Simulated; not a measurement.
# A vacancy of Ga at several sites of generalised stacking fault on (111) (glide set) of a GaP-AlP solid solution (72 atoms), part 2 of 2

Aim: make a vacancy of Ga at several sites of generalised stacking fault on (111) (glide set) of a GaP-AlP solid solution (72 atoms), relax each, and compare their energies.

Kohn-Sham DFT, revPBE, PAW (set soft_1), plane waves.

So far. Step 2 (Single point at the start): The r.m.s. force at the start is 0.38 eV/Å. Step 3 (Relaxation): The relaxation converged after 4 steps, 4.28 eV below its start, with a largest force component of 0.014 eV/Å.

## Step 5: Vacancy of Ga, site Ga3

The site has 4 bonded neighbours (P4) at 2.37 Å on average, by cutoffs that count no bonds between two metal atoms or like ions. The change is made in the relaxed cell and the atoms are relaxed again.

The input, input.yaml:

```yaml
crystal:
  lattice:
    - [6.68331, 0.0, 0.0]
    - [0.0, 11.57583, 0.0]
    - [1.67083, 0.0, 19.10326]
  atoms:
    - { symbol: Al, position: [0.53859, 0.16683, 0.01577] }
    - { symbol: P, position: [0.49028, 0.16674, 0.14031] }
    - { symbol: P, position: [0.76908, 0.16676, 0.30738] }
    - { symbol: Ga, position: [0.03914, 0.0, 0.0163] }
    - { symbol: P, position: [0.99149, 0.99999, 0.14103] }
    - { symbol: Al, position: [0.31312, 0.00038, 0.18257] }
    [... atom lines 7 to 71 left out ...]
kpoints:
  mp_grid: { grid: [2, 1, 1] }
hamiltonian:
  xc: revpbe
  pseudopotentials: { kind: paw, paw: { folder: soft_1 } }
scf:
  occupations: { method: gaussian, width: 0.05 }
output:
  forces: true
  eigenvalues: true
relax:
  f_tol: 0.05
  max_steps: 90
```

Launch:

```console
dft run input.yaml --threads 4 --pin off --max-ram 15872MiB --backend cpu --events-out ev --progress --plain --runs-dir out
```

Numbers of over 12 decimals in the logs are rounded to 6 here.

The log of the run:

```text
[...]
Crystal: 71 atoms, lattice volume = 1477.921 Å³
Basis set: ecut = 420 eV, 28887 PW (Γ), exchange–correlation on 90×160×270 points (8 copies of the dense FFT grid, shifted against one another)
Bands: 299, of which v1, the nominal top of the filled ones, is band 228 counted from 1 (227 counted from 0)
Symmetry: 1 space group operations
[...]
k-points: 2
[...]
SCF iter   1: F=—  HF=-101418.292047 eV  |F-HF|=—  |Δ(HF+E_count)|=         —  Δρ=4.76e-2  dr2=3.46e1  ethr=3.10e-3  ⟨swp⟩=7.5  Hψ=2602  notcnv=0  defer=124
[...]
SCF iter   9: F=—  HF=-101411.424205 eV  |F-HF|=—  |Δ(HF+E_count)|=   1.85e-4  Δρ=2.75e-5  dr2=3.18e-5  ethr=3.82e-8  ⟨swp⟩=2.0  Hψ=902  notcnv=0  defer=124
SCF iter  10: F=-101411.424208 eV  HF=-101411.424213 eV  |F-HF|=4.67e-6  |Δ(HF+E_count)|=   7.99e-6  Δρ=1.39e-5  dr2=3.32e-6  ethr=7.00e-9  ⟨swp⟩=17.0  Hψ=4387  notcnv=0
SCF 1 converged in 10 iterations: F = -101411.424208 eV  dr2 = 3.32e-6
[...]
relax step   1: F+E_penalty+E_count = -101411.42420791 eV  Δ(F+E_penalty+E_count) = +0.000e0 eV  max|allowed force component| = 4.103e-1 eV/Å  Δτ_max = 0.0000 Å  (10 SCF iters, dr2 threshold 6.25e-5 eV, accepted)
[...]
relax step   2: F+E_penalty+E_count = -101411.62897736 eV  Δ(F+E_penalty+E_count) = -2.048e-1 eV  max|allowed force component| = 1.610e-1 eV/Å  Δτ_max = 0.1563 Å  (9 SCF iters, dr2 threshold 1.05e-5 eV, accepted)
[...]
relax step   3: F+E_penalty+E_count = -101411.66736150 eV  Δ(F+E_penalty+E_count) = -3.838e-2 eV  max|allowed force component| = 5.133e-2 eV/Å  Δτ_max = 0.1072 Å  (12 SCF iters, accepted)
[...]
relax step   4: F+E_penalty+E_count = -101411.66936139 eV  Δ(F+E_penalty+E_count) = -2.000e-3 eV  max|allowed force component| = 1.892e-2 eV/Å  Δτ_max = 0.0132 Å  (10 SCF iters, accepted)
SCF converged after 10 iterations
Free energy (F): -101411.669361 eV
[...]
Internal energy: -101411.641697 eV  (E = F + TS)
E sigma→0 (E₀):  -101411.655529 eV
Entropy (-TS):   -0.027664 eV (-0.390 meV/atom)
Fermi energy:    5.961173 eV
[...]
Σ components = -101411.669361   (vs F -101411.669361, Δ=0.00e0)
--- Forces (eV/Å), atoms counted from 1 ---
  atom   1  Al     0.00521242    -0.00038227    -0.00906448
  atom   2  P     -0.01394107     0.00194565     0.01647101
  atom   3  P      0.00087062    -0.00557751    -0.00729705
  atom   4  Ga    -0.00226334     0.00408430    -0.00964933
[...]
atom  71  P      0.00084944     0.00165903    -0.00276173
  max |Σ_I F_I| component: 1.01e-5 eV/Å
--- Band table (eV) ---
[...]
--- Relaxed structure (4 steps of the walk, 4 accepted, 0 SCFs on fresh bases) ---
  F+E_penalty+E_count = -101411.66936139 eV   max|allowed force component| = 1.892e-2 eV/Å
  atoms:
    - { symbol: Al, position: [0.546859, 0.166955, 0.021669] }
    - { symbol: P, position: [0.524656, 0.168485, 0.146380] }
    - { symbol: P, position: [0.763790, 0.165952, 0.296703] }
    - { symbol: Ga, position: [0.043771, 0.000533008, 0.019374] }
[...]
- { symbol: P, position: [0.886749, 0.834066, 0.974451] }
```

Elapsed: 52 s, on 4 threads of Intel Xeon Platinum 8488C (Sapphire Rapids), shared host; peak memory 4.3 GiB.

The relaxation converged after 4 steps, 0.245 eV below its start, with a largest force component of 0.019 eV/Å.

The surroundings of the place of the removed atom, after relaxation: 10 atoms, nearest first, with positions taken from that point. Atoms keep their numbers of the cell before the removal, where the removed atom was number 3.

```
atom      x      y      z  distance (Å)  bonds
  P2  -1.98   0.02  -0.70          2.10      3
  P4  -0.13  -0.01   2.17          2.18      3
 P16   1.08   1.78  -0.79          2.23      3
  P6   1.11  -1.78  -0.78          2.24      3
 Al1  -2.04   0.00  -3.08          3.70      4
Ga21   2.04  -0.01   3.10          3.71      4
Al35   0.00  -3.77   0.01          3.77      4
Ga13   0.00   3.77   0.01          3.77      4
 Al7  -3.31  -1.83  -0.02          3.78      4
Ga17  -3.34   1.84  -0.01          3.81      4
```

The column of bonds counts only the pairs P-Al within 2.77 Å, P-Ga within 2.83 Å; other neighbours, such as metal atoms beside each other in a compound, aren't counted, and periodic images can show an atom twice.

The largest move is 0.27 Å, by P2.

## Step 6: Vacancy of Ga, site Ga53

The site has 4 bonded neighbours (P4) at 2.38 Å on average. 

Input and log are left out; they have the form of those shown for this kind of step.

Elapsed: 59 s, on 4 threads of Intel Xeon Platinum 8488C (Sapphire Rapids), shared host; peak memory 4.3 GiB; 3.8 min of CPU time.

The relaxation converged after 4 steps, 0.223 eV below its start, with a largest force component of 0.028 eV/Å.

## Step 7: Vacancy of Ga, site Ga43

The site has 4 bonded neighbours (P4) at 2.38 Å on average. 

Input and log are left out; they have the form of those shown for this kind of step.

Elapsed: 43 s, on 4 threads of Intel Xeon Platinum 8488C (Sapphire Rapids), shared host; peak memory 4.3 GiB; 2.7 min of CPU time.

The relaxation converged after 3 steps, 0.224 eV below its start, with a largest force component of 0.047 eV/Å.

The surroundings of the place of the removed atom, after relaxation: 10 atoms, nearest first, with positions taken from that point. Atoms keep their numbers of the cell before the removal, where the removed atom was number 43.

```
atom      x      y      z  distance (Å)  bonds
 P14  -2.00   0.00  -0.70          2.12      3
 P44  -0.11   0.00   2.19          2.19      3
 P18   1.10  -1.79  -0.77          2.24      3
 P40   1.10   1.80  -0.78          2.25      3
Al45   2.06   0.01   3.09          3.72      4
Ga13  -2.11  -0.01  -3.07          3.72      4
Al57   0.01   3.77   0.01          3.77      4
Ga21   0.01  -3.78   0.01          3.78      4
Al19  -3.32  -1.84   0.00          3.80      4
Al41  -3.32   1.85  -0.02          3.80      4
```

The column of bonds counts only the pairs P-Al within 2.77 Å, P-Ga within 2.77 Å; other neighbours, such as metal atoms beside each other in a compound, aren't counted, and periodic images can show an atom twice.

The largest move is 0.25 Å, by P14.

## Step 8: Vacancy of Ga, site Ga9

The site has 4 bonded neighbours (P4) at 2.37 Å on average. 

Input and log are left out; they have the form of those shown for this kind of step.

Wall time 43 s (4 threads of Intel Xeon Platinum 8488C (Sapphire Rapids), shared host); peak memory 4.3 GiB; 2.7 min of CPU time.

The relaxation converged after 3 steps, 0.236 eV below its start, with a largest force component of 0.040 eV/Å.

The surroundings of the place of the removed atom, after relaxation: 10 atoms, nearest first, with positions taken from that point. Atoms keep their numbers of the cell before the removal, where the removed atom was number 9.

```csv
atom,x,y,z,distance (Å),bonds
P8,-1.99,0.00,-0.70,2.11,3
P10,-0.11,0.01,2.19,2.19,3
P4,1.08,1.76,-0.76,2.20,3
P36,1.11,-1.80,-0.79,2.26,3
Al7,-2.09,0.00,-3.08,3.72,4
Ga27,2.06,0.00,3.10,3.72,4
Al19,0.01,3.76,0.02,3.76,4
Al41,0.02,-3.78,0.00,3.78,4
Ga21,-3.33,1.83,-0.01,3.80,4
Al57,-3.32,-1.85,-0.02,3.81,4
```

The column of bonds counts only the pairs P-Al within 2.77 Å, P-Ga within 2.77 Å; other neighbours, such as metal atoms beside each other in a compound, aren't counted, and periodic images can show an atom twice.

The largest move is 0.25 Å, by P8.

## Step 9: The sites compared

All these cells hold the same atoms, so their energies can be compared with no chemical potential.

```csv
site,neighbours,mean distance (Å),atoms within 6 Å,energy over the best site (eV),before relaxation (eV),gain on relaxing (eV)
Ga53,P4,2.38,43,0.00,0.00,0.22
Ga3,P4,2.37,45,0.03,0.05,0.25
Ga9,P4,2.37,42,0.11,0.12,0.24
Ga43,P4,2.38,42,0.11,0.12,0.22
```

Neighbours are those of the relaxed host within 2.77 Å (P-Ga); other pairs aren't counted.

## Step 10: Findings

The cheapest site is Ga53 (4 neighbours, P4); the dearest, Ga43 (4 neighbours, P4), costs 0.11 eV more. Over 4 sites the energy shows no clear trend with the mean distance to neighbours. Sites with the same first shell differ by up to 0.11 eV, from their geometry, farther neighbours or both. Relaxation gains 0.22 to 0.25 eV and leaves the best site the same.

**Limits.** Defects are neutral and interact with their images. Only 4 of the 18 Ga sites were tried; unless symmetry makes the others alike to these, a cheaper one may exist. The change leaves an odd electron count, and these runs have no spin polarisation. Atoms were free to move along the slip, so the relaxation can undo part or all of it. The host structure and its lattice constant were typed by rule, without a check against the phase diagram. The pressure of 2.9 GPa says that the cell would expand at this level of theory.

The DFT runs together took 4.4 min of wall time.

[Logs are printed without paths, hosts, clocks, repeated set-up lines and the standing remarks that a program may print on its own settings, such as how far it seeks lower states.]

[Hosts, paths, dates, database ids (printed as entryN), source tags and the programs' standing remarks are cut or masked in the printed files.]
